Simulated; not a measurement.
**Rb2NaI3: complex band structure**

A new crystal, Rb2NaI3: structure, gap and complex bands. It is built by putting I for Cl, Rb for K in the K2NaCl3 structure of space group P-3m1, with the volume rescaled by atomic radii. The parent structure comes from the Materials Project.

Method: PBE DFT, plane waves, PAW files, in the first sound run; inputs show where later runs differ.

Most raw output is cut from this account.

The structure was built from a prototype and need not be the compound's stable phase.

## (1) The starting structure

It takes space group P-3m1 (No. 164, trigonal). The conventional cell has a = 4.648 Å, b = 4.648 Å, c = 11.495 Å, α = 90.00°, β = 90.00°, γ = 120.00°. Nearest to Rb lie 6 I at 3.37 to 3.38 Å. Na has 6 I at 3.15 Å nearest. Nearest to I lie 3 Na at 3.15 Å and 3 Rb at 3.37 Å. Nearest to I lie 6 Rb at 3.38 Å. It derives from K2NaCl3. I for Cl, Rb for K in the K2NaCl3 structure of space group P-3m1. Farther neighbours and most contacts between anions are not listed.

## (2) Relaxing the new crystal

The substituted atoms don't fit the parent's cell, so cell and atoms relax together. A small smearing keeps the run stable in case the gap closes on the way.

input.yaml

```yaml
crystal:
  lattice:
    - [4.6476566479, 0.0, 0.0]
    - [-2.3238283239, 4.0249887251, 0.0]
    - [0.0, 0.0, 11.4948943034]
  atoms:
    - { symbol: Rb, position: [0.3333333333, 0.6666666667, 0.67902339] }
    - { symbol: Rb, position: [0.6666666667, 0.3333333333, 0.32097661] }
    - { symbol: Na, position: [0.0, 0.0, 0.0] }
    - { symbol: I, position: [0.3333333333, 0.6666666667, 0.1429916] }
    - { symbol: I, position: [0.6666666667, 0.3333333333, 0.8570084] }
    - { symbol: I, position: [0.0, 0.0, 0.5] }
kpoints:
  mp_grid: { grid: [6, 6, 2] }
scf:
  occupations: { method: gaussian, width: 0.03 }
hamiltonian:
  xc: pbe
output:
  forces: true
  stress: true
relax:
  f_tol: 0.02
  max_steps: 60
  cell: {}
```

Run with:

```sh
dft run input.yaml --threads 2 --pin off --max-ram 4096MiB --backend cpu --events-out ev --progress --plain --runs-dir out
```

Wall time 28 s (2 threads of Arm Neoverse V2, shared host); peak memory 0.59 GiB; 54 s of CPU time.

Relaxation path:

```csv
step,energy less that of the first step (eV),largest force component (eV/Å),pressure (GPa),volume (Å³)
1,0.0000,0.3203,5.16,215.03
2,-0.6391,0.0109,1.72,245.46
3,-0.7668,0.0624,0.44,265.70
4,-0.7802,0.0060,0.05,273.36
5,-0.7804,0.0016,0.00,274.51
6*,-0.7871,0.0017,0.06,274.51
7,-0.7873,0.0009,0.00,276.05
8*,-0.7874,0.0009,0.00,276.05
```

Relaxation steps marked * repeat the geometry before them on a plane-wave basis chosen anew for their cell, so energy and pressure can jump there.

Forces are held to the 12 operations that the run works with; a distortion that breaks them can't arise in this run.

```
conventional cell, symmetrised  before   after   change
                         a (Å)   4.648   5.035   +8.3 %
                         b (Å)   4.648   5.035   +8.3 %
                         c (Å)  11.495  12.574   +9.4 %
              volume (Å³/atom)   35.84   46.01  +28.4 %
```

The atoms that moved most (Å, as changes of fractional coordinates times the final cell):

```
atom     dx     dy      dz  length
  I5  0.000  0.000   0.070   0.070
  I4  0.000  0.000  -0.070   0.070
 Rb1  0.000  0.000   0.022   0.022
 Rb2  0.000  0.000  -0.022   0.022
```

This step gave:

| Property | Result |
| --- | --- |
| free energy | -30568.3604 eV |
| Fermi energy | 3.928 eV |
| pressure | 9.90e-4 GPa |

The largest force component on a free atom ends at 9.5e-4 eV/Å.

## (3) The bulk crystal and its band edges

The energy window and the wavevectors of the next steps follow from the band edges, so these are searched first, off the mesh as well.

input.yaml

```yaml
crystal:
  lattice:
    - [5.0349631039, 0.0, 0.0]
    - [-2.5174815519, 4.3604059551, 0.0]
    - [0.0, 0.0, 12.5735529963]
  atoms:
    - { symbol: Rb, position: [0.3333333333, 0.6666666667, 0.6808009666] }
    - { symbol: Rb, position: [0.6666666667, 0.3333333333, 0.3191990334] }
    - { symbol: Na, position: [0.0, 0.0, 0.0] }
    - { symbol: I, position: [0.3333333333, 0.6666666667, 0.1374509014] }
    - { symbol: I, position: [0.6666666667, 0.3333333333, 0.8625490986] }
    - { symbol: I, position: [0.0, 0.0, 0.5] }
kpoints:
  mp_grid: { grid: [6, 6, 2] }
  band_path: { path: [VBM, CBM], npoints: 30 }
scf:
  occupations: { method: fixed }
hamiltonian:
  xc: pbe
output:
  eigenvalues: true
  write_potential: true
  write_density: true
  volumetric_format: npy
  elf: true
```

It took 19 s on 2 threads; peak memory 0.59 GiB; 38 s of CPU time.

This step gave:

```
Fermi energy        : 2.129 eV
gap on the k-mesh   : 3.598 eV
gap on path         : 3.598 eV, by band count; negative where bands overlap
direct gap on path  : 3.598 eV
edge places on path : 0, 0 1/A along the path
```

Levels at VBM (eV): -1.19, -0.96, -0.29, -0.29, -0.23, -0.23, -0.03, -0.03, 0.00, 3.60, 5.07, 5.20, 5.95, 6.13, 6.52, 6.52, 7.02.

Valence density in the ac plane at fractional y = 0.000, with atoms of Na and I within 0.2 Å of it. It is the smooth field of the valence electrons, not physical close to the nuclei.

Ten steps, logarithmic in the rise over the least value, from '0' (0 e/Å³) to '9' (15 e/Å³), each cell a mean:
```
86200000000048
21000000000002
00000111100000
00000111110000
00000011100000
00000000000000
00000000000000
00000000000000
00000000000000
22110000000122
65321000001245
98421000002369
97421000001358
43210000001234
11100000000011
00000000000000
00000000000000
00000000000000
00000000000000
00000111100000
00000111110000
00000111100000
53100000000014
97300000000159
```
Columns run along a (5.0 Å), rows up along c (12.6 Å). Atoms in or near the plane, at fractional coordinates: Na at (0.00, 0.00), I at (0.00, 0.50).

ELF in the ac plane at fractional y = 0.000, with atoms of Na and I within 0.2 Å of it. It is the smooth field of the valence electrons, not physical close to the nuclei.

Ten even steps from '_' (0.00) to '@' (0.77), each cell a mean:
```
**##--____..........____++##
--..__..==**######++::____::
______==##@@@@@@@@%%**::____
____..==##@@@@@@@@%%**::____
______::++**####**++==..____
__________..........________
____________________________
::..________::::..______..::
%%##++..____....______--**%%
@@@@@@##--________..++%%@@@@
**##@@@@%%--____..++@@@@%%##
====##@@@@++____::##@@%%**--
--++%%@@@@++____::##@@@@##==
%%%%@@@@**..______--%%@@@@%%
@@@@%%++..__________::##@@@@
**++::______::::..____..==**
____________..::..__________
____________________________
______..::::----::::..______
____..--**%%%%%%%%##++::____
____..==##@@@@@@@@%%**--____
______::**%%@@@@%%##++..____
**==..__::==++++++--..__::++
==##==________________..****
```
Columns run along a (5.0 Å), rows up along c (12.6 Å). Atoms in or near the plane, at fractional coordinates: Na at (0.00, 0.00), I at (0.00, 0.50).

Electrostatic potential energy in the ac plane at fractional y = 0.000, with atoms of Na and I within 0.2 Å of it. With pseudopotentials it is smooth inside the atoms' cores, unlike the true potential.

Ten even steps from '_' (-16 eV) to '@' (8 eV), each cell a mean:
```
__..++%%@@@@@@@@@@@@%%##--__
++**%%@@@@@@@@@@@@@@@@%%##**
%%@@@@@@@@@@@@@@@@@@@@@@@@%%
@@@@@@@@@@@@@@@@@@@@@@@@@@@@
@@@@@@@@@@@@@@@@@@@@@@@@@@@@
@@@@@@@@@@@@@@@@@@@@@@@@@@@@
@@@@@@@@@@@@%%%%%%@@@@@@@@@@
@@@@@@@@@@%%%%%%%%%%@@@@@@@@
@@@@@@@@@@@@%%%%%%@@@@@@@@@@
**##%%@@@@@@@@@@@@@@@@@@%%**
::..--%%@@@@@@@@@@@@@@**::..
@@**..++@@@@@@@@@@@@%%--::@@
%%==..**@@@@@@@@@@@@%%--..**
..::**%%@@@@@@@@@@@@@@##==::
%%%%@@@@@@@@@@@@@@@@@@@@@@%%
@@@@@@@@@@%%%%%%%%@@@@@@@@@@
@@@@@@@@@@%%%%%%%%%%@@@@@@@@
@@@@@@@@@@@@%%%%@@@@@@@@@@@@
@@@@@@@@@@@@@@@@@@@@@@@@@@@@
@@@@@@@@@@@@@@@@@@@@@@@@@@@@
@@@@@@@@@@@@@@@@@@@@@@@@@@@@
%%%%@@@@@@@@@@@@@@@@@@@@%%%%
::==##%%@@@@@@@@@@@@@@%%**--
____++%%@@@@@@@@@@@@%%##::__
```
Columns run along a (5.0 Å; values clipped at the 3rd and 97th percentile), rows up along c (12.6 Å). Atoms in or near the plane, at fractional coordinates: Na at (0.00, 0.00), I at (0.00, 0.50).

The searched edges give 3.60 eV, as on the mesh.

## (4) Complex bands

This step: PBE DFT, plane waves, PAW files; complex bands by layer matching along the plane's normal.

The same crystal is laid in a cell whose first two vectors span the (001) plane (indices of the standard conventional cell, whose axes can be ordered otherwise than in the bulk input). At fixed energy and wavevector in the plane the solver finds all kz, real and complex. A few wavevectors are listed, (0, 0) and (0.5, 0) in units of the plane's reciprocal vectors; the slowest state needn't be among them.

input.yaml

```yaml
crystal:
  lattice:
    - [5.034963104, 0.0, 0.0]
    - [2.517481552, 4.360405955, 0.0]
    - [0.0, 0.0, 12.573552996]
  atoms:
    - { symbol: Rb, position: [0.6666666667, 0.6666666667, 0.6808009666] }
    - { symbol: Rb, position: [0.3333333333, 0.3333333333, 0.3191990334] }
    - { symbol: Na, position: [0.0, 0.0, 0.0] }
    - { symbol: I, position: [0.6666666667, 0.6666666667, 0.1374509014] }
    - { symbol: I, position: [0.3333333333, 0.3333333333, 0.8625490986] }
    - { symbol: I, position: [0.0, 0.0, 0.5] }
kpoints:
  mp_grid: { grid: [6, 6, 2] }
scf:
  occupations: { method: fixed }
hamiltonian:
  xc: pbe
output:
  eigenvalues: true
  transmission:
    leads: [[0, 0]]
    kpoints: [[0.0, 0.0], [0.5, 0.0]]
    e_range: [-1.0, 4.6]
    de: 0.09
```

Elapsed: 39 s, on 2 threads; peak memory 0.97 GiB; 76 s of CPU time.

This step gave:

- level to which the leads are filled: 1.799 eV from the Fermi level
- decay constant at the filling level, zone centre: 0.2912 Å⁻¹
- decay constant at the filling level, slowest listed point: 0.2912 Å⁻¹

K parallel (0, 0); values up to 1.433 1/Å, a degenerate pair printed once or twice; energies at which all values exceed this have no row. Table of Im kz of the slowest decaying states by energy, zero at the highest filled level on the SCF mesh:

```csv
energy (eV),decay 1 (Å⁻¹),decay 2 (Å⁻¹),decay 3 (Å⁻¹),decay 4 (Å⁻¹)
-1.0000,0.0427,0.626,1.10,1.24
-0.7300,0.512,1.08,1.22,-
-0.4600,0.0713,0.317,1.06,1.20
-0.2800,0.0336,0.0440,1.05,1.18
-0.0100,0.131,1.03,1.16,-
0.2600,0.174,0.397,1.01,1.13
0.5300,0.229,0.497,0.989,1.11
0.7100,0.252,0.539,0.975,1.09
0.9800,0.275,0.584,0.954,1.06
1.2500,0.287,0.614,0.931,1.04
1.5200,0.292,0.635,0.909,1.01
1.7900,0.291,0.648,0.885,0.980
1.9700,0.287,0.654,0.869,0.961
2.2400,0.276,0.659,0.844,0.932
2.5100,0.259,0.660,0.818,0.902
2.7800,0.234,0.657,0.790,0.872
2.9600,0.212,0.653,0.771,0.851
3.2300,0.168,0.644,0.742,0.820
3.5000,0.0898,0.631,0.710,0.787
3.7700,0.616,0.677,0.754,-
4.0400,0.596,0.640,0.720,-
4.2200,0.0253,0.582,0.614,0.697
4.4900,0.557,0.571,0.660,-
```

K parallel (0.5, 0); values up to 1.433 1/Å, a degenerate pair printed once or twice; energies at which all values exceed this have no row. Im kz of the slowest decaying states against energy, zero at the highest filled level on the SCF mesh:

```csv
energy (eV),decay 1 (Å⁻¹),decay 2 (Å⁻¹),decay 3 (Å⁻¹),decay 4 (Å⁻¹)
-1.0000,0.103,0.594,0.660,0.661
-0.7300,0.185,0.392,0.435,0.824
-0.4600,0.227,0.385,0.846,1.38
-0.2800,0.124,0.141,0.292,0.849
-0.0100,0.271,0.403,0.442,0.843
0.2600,0.331,0.511,0.541,0.832
0.5300,0.369,0.544,0.618,0.818
0.7100,0.387,0.558,0.654,0.807
0.9800,0.406,0.570,0.696,0.788
1.2500,0.419,0.576,0.726,0.767
1.5200,0.426,0.577,0.745,0.748
1.7900,0.429,0.574,0.721,0.765
1.9700,0.429,0.570,0.704,0.773
2.2400,0.425,0.562,0.678,0.782
2.5100,0.418,0.551,0.649,0.788
2.7800,0.407,0.537,0.618,0.790
2.9600,0.398,0.527,0.597,0.789
3.2300,0.382,0.508,0.562,0.786
3.5000,0.362,0.487,0.524,0.780
3.7700,0.336,0.463,0.481,0.771
4.0400,0.304,0.434,0.434,0.759
4.2200,0.278,0.398,0.412,0.749
4.4900,0.226,0.336,0.374,0.733
```

At the listed wavevectors the last open channel is at -0.01 eV and the next at +3.68 eV on the grid. At +1.79 eV, the grid energy nearest the filling level (the middle of the gap on the SCF mesh), the slowest state at the listed wavevectors decays with κ = 0.291 Å⁻¹, its amplitude falling by e over 3.4 Å. Through 1 nm of this crystal that state's transmission falls by exp(−2 × 0.291 Å⁻¹ × 10 Å) = 0.0030.

## (5) Band edges at another level, cutoff 1197.3 eV

This step: PBE DFT, plane waves, norm-conserving files.

The edges again with norm-conserving files, at the same atoms. Against that run the cutoff is 1197 eV against 420.

input.yaml

```yaml
crystal:
  lattice:
    - [5.0349631039, 0.0, 0.0]
    - [-2.5174815519, 4.3604059551, 0.0]
    - [0.0, 0.0, 12.5735529963]
  atoms:
    - { symbol: Rb, position: [0.3333333333, 0.6666666667, 0.6808009666] }
    - { symbol: Rb, position: [0.6666666667, 0.3333333333, 0.3191990334] }
    - { symbol: Na, position: [0.0, 0.0, 0.0] }
    - { symbol: I, position: [0.3333333333, 0.6666666667, 0.1374509014] }
    - { symbol: I, position: [0.6666666667, 0.3333333333, 0.8625490986] }
    - { symbol: I, position: [0.0, 0.0, 0.5] }
kpoints:
  mp_grid: { grid: [6, 6, 2] }
  band_path: { path: [VBM, CBM], npoints: 30 }
scf:
  occupations: { method: fixed }
hamiltonian:
  xc: pbe
  pseudopotentials: { kind: nc }
output:
  eigenvalues: true
```

It took 66 s on 2 threads; peak memory 1.2 GiB.

Numbers from this step:

```yaml
free_energy: -3777.4550 eV
fermi_energy: 1.270 eV
gap_on_the_k_mesh: 3.595 eV
gap_on_path: 3.595 eV, by band count; negative where bands overlap
direct_gap_on_path: 3.595 eV
```

Levels at VBM (eV): -1.19, -0.97, -0.29, -0.29, -0.23, -0.23, -0.03, -0.03, 0.00, 3.59, 5.07, 5.20, 5.94, 6.13, 6.52.

The searched edges give 3.59 eV, as on the mesh.

## (6) Complex bands at another level

This step: PBE DFT, plane waves, norm-conserving files; complex bands by layer matching along the plane's normal.

The complex bands at that level, over its own gap, at (0, 0) and (0.5, 0).

input.yaml

```yaml
crystal:
  lattice:
    - [5.034963104, 0.0, 0.0]
    - [2.517481552, 4.360405955, 0.0]
    - [0.0, 0.0, 12.573552996]
  atoms:
    - { symbol: Rb, position: [0.6666666667, 0.6666666667, 0.6808009666] }
    - { symbol: Rb, position: [0.3333333333, 0.3333333333, 0.3191990334] }
    - { symbol: Na, position: [0.0, 0.0, 0.0] }
    - { symbol: I, position: [0.6666666667, 0.6666666667, 0.1374509014] }
    - { symbol: I, position: [0.3333333333, 0.3333333333, 0.8625490986] }
    - { symbol: I, position: [0.0, 0.0, 0.5] }
kpoints:
  mp_grid: { grid: [6, 6, 2] }
scf:
  occupations: { method: fixed }
hamiltonian:
  xc: pbe
  pseudopotentials: { kind: nc }
output:
  eigenvalues: true
  transmission:
    leads: [[0, 0]]
    kpoints: [[0.0, 0.0], [0.5, 0.0]]
    e_range: [-1.0, 4.59]
    de: 0.09
```

Wall time 0.19 s (2 threads); peak memory 0.19 GiB.

The program refused the input before any cycle.

The program's message: “Error: memory limit exceeded: the `transmission` phase of `transmission` needs 6.86 GiB against the run's memory maximum of 4.00 GiB; largest carriers: transmission 6.48 GiB, unmodelled-tail allowance …”

## (7) A repeat with changed settings

This step: PBE DFT, plane waves, PAW files; complex bands by layer matching along the plane's normal; changed: output.transmission.e_range = [-0.1, 0.1], output.transmission.de = 0.05, output.transmission.temperature = 600.0.

This run repeats an earlier one, its twin (the complex run, plane (001)), with three settings changed (output.transmission.e_range, output.transmission.de, output.transmission.temperature; files written aside). It is meant to test what the energy window and step decide and how the leads' temperature enters. Where the input is shown as a difference, that is against the step before, not the twin.

input.yaml: that of step 6 with these lines changed.

```diff
@@ -18,3 +18,2 @@
   xc: pbe
-  pseudopotentials: { kind: nc }
 output:
@@ -24,3 +23,4 @@
     kpoints: [[0.0, 0.0], [0.5, 0.0]]
-    e_range: [-1.0, 4.59]
-    de: 0.09
+    e_range: [-0.1, 0.1]
+    de: 0.05
+    temperature: 600.0
```

The job ended after 12 s (2 threads; peak memory 0.61 GiB).

This step gave:

| Property | Result |
| --- | --- |
| free energy | -30568.3604 eV |
| Fermi energy | 2.129 eV |
| gap on the k-mesh | 3.598 eV |

K parallel (0, 0); values up to 1.433 1/Å, a degenerate pair printed once or twice; energies at which all values exceed this have no row. The Im kz of the slowest decaying states by energy, zero at the highest filled level on the SCF mesh:

```csv
energy (eV),decay 1 (Å⁻¹),decay 2 (Å⁻¹),decay 3 (Å⁻¹),decay 4 (Å⁻¹)
-0.1000,0.0119,1.04,1.17,-
-0.0500,1.03,1.16,-,-
0.0000,0.00128,0.155,1.03,1.16
0.0500,0.0822,0.236,1.03,1.15
0.1000,0.114,0.290,1.02,1.15
```

K parallel (0.5, 0); values up to 1.433 1/Å, a degenerate pair printed once or twice; energies at which all values exceed this have no row. Im kz of the slowest decaying states against energy, zero at the highest filled level on the SCF mesh:

```
energy (eV)  decay 1 (Å⁻¹)  decay 2 (Å⁻¹)  decay 3 (Å⁻¹)  decay 4 (Å⁻¹)
    -0.1000          0.242          0.318          0.398          0.846
    -0.0500          0.259          0.370          0.425          0.845
     0.0000          0.274          0.411          0.446          0.843
     0.0500          0.287          0.444          0.463          0.841
     0.1000          0.299          0.472          0.477          0.840
```

## (8) What came out

* band gap: 3.60 eV
* least decay constant at mid-gap, normal to (001): 0.291 Å⁻¹

In words: With PBE, the slowest decay at the wavevectors tried is κ = 0.291 Å⁻¹, normal to (001). Through such a film the transmission near mid-gap falls as exp(−2κd), a factor of ten every 4.0 Å. A free electron under a barrier of half the gap would need a mass of 0.18 mₑ to decay at this rate. The compound is made up by substitution; its stability against other phases and against distortions of the cell's symmetry was not tested. A semilocal functional narrows gaps, while spin-orbit coupling, left out here, narrows them in compounds of heavy elements, so the error in κ can go either way.

[Logs are printed without paths, hosts, clocks, repeated set-up lines and the standing remarks that a program may print on its own settings, such as how far it seeks lower states.]

[Hosts, paths, dates, database ids (printed as entryN), source tags and the programs' standing remarks are cut or masked in the printed files.]

[New means built here by substitution; the compound itself may be known and measured.]
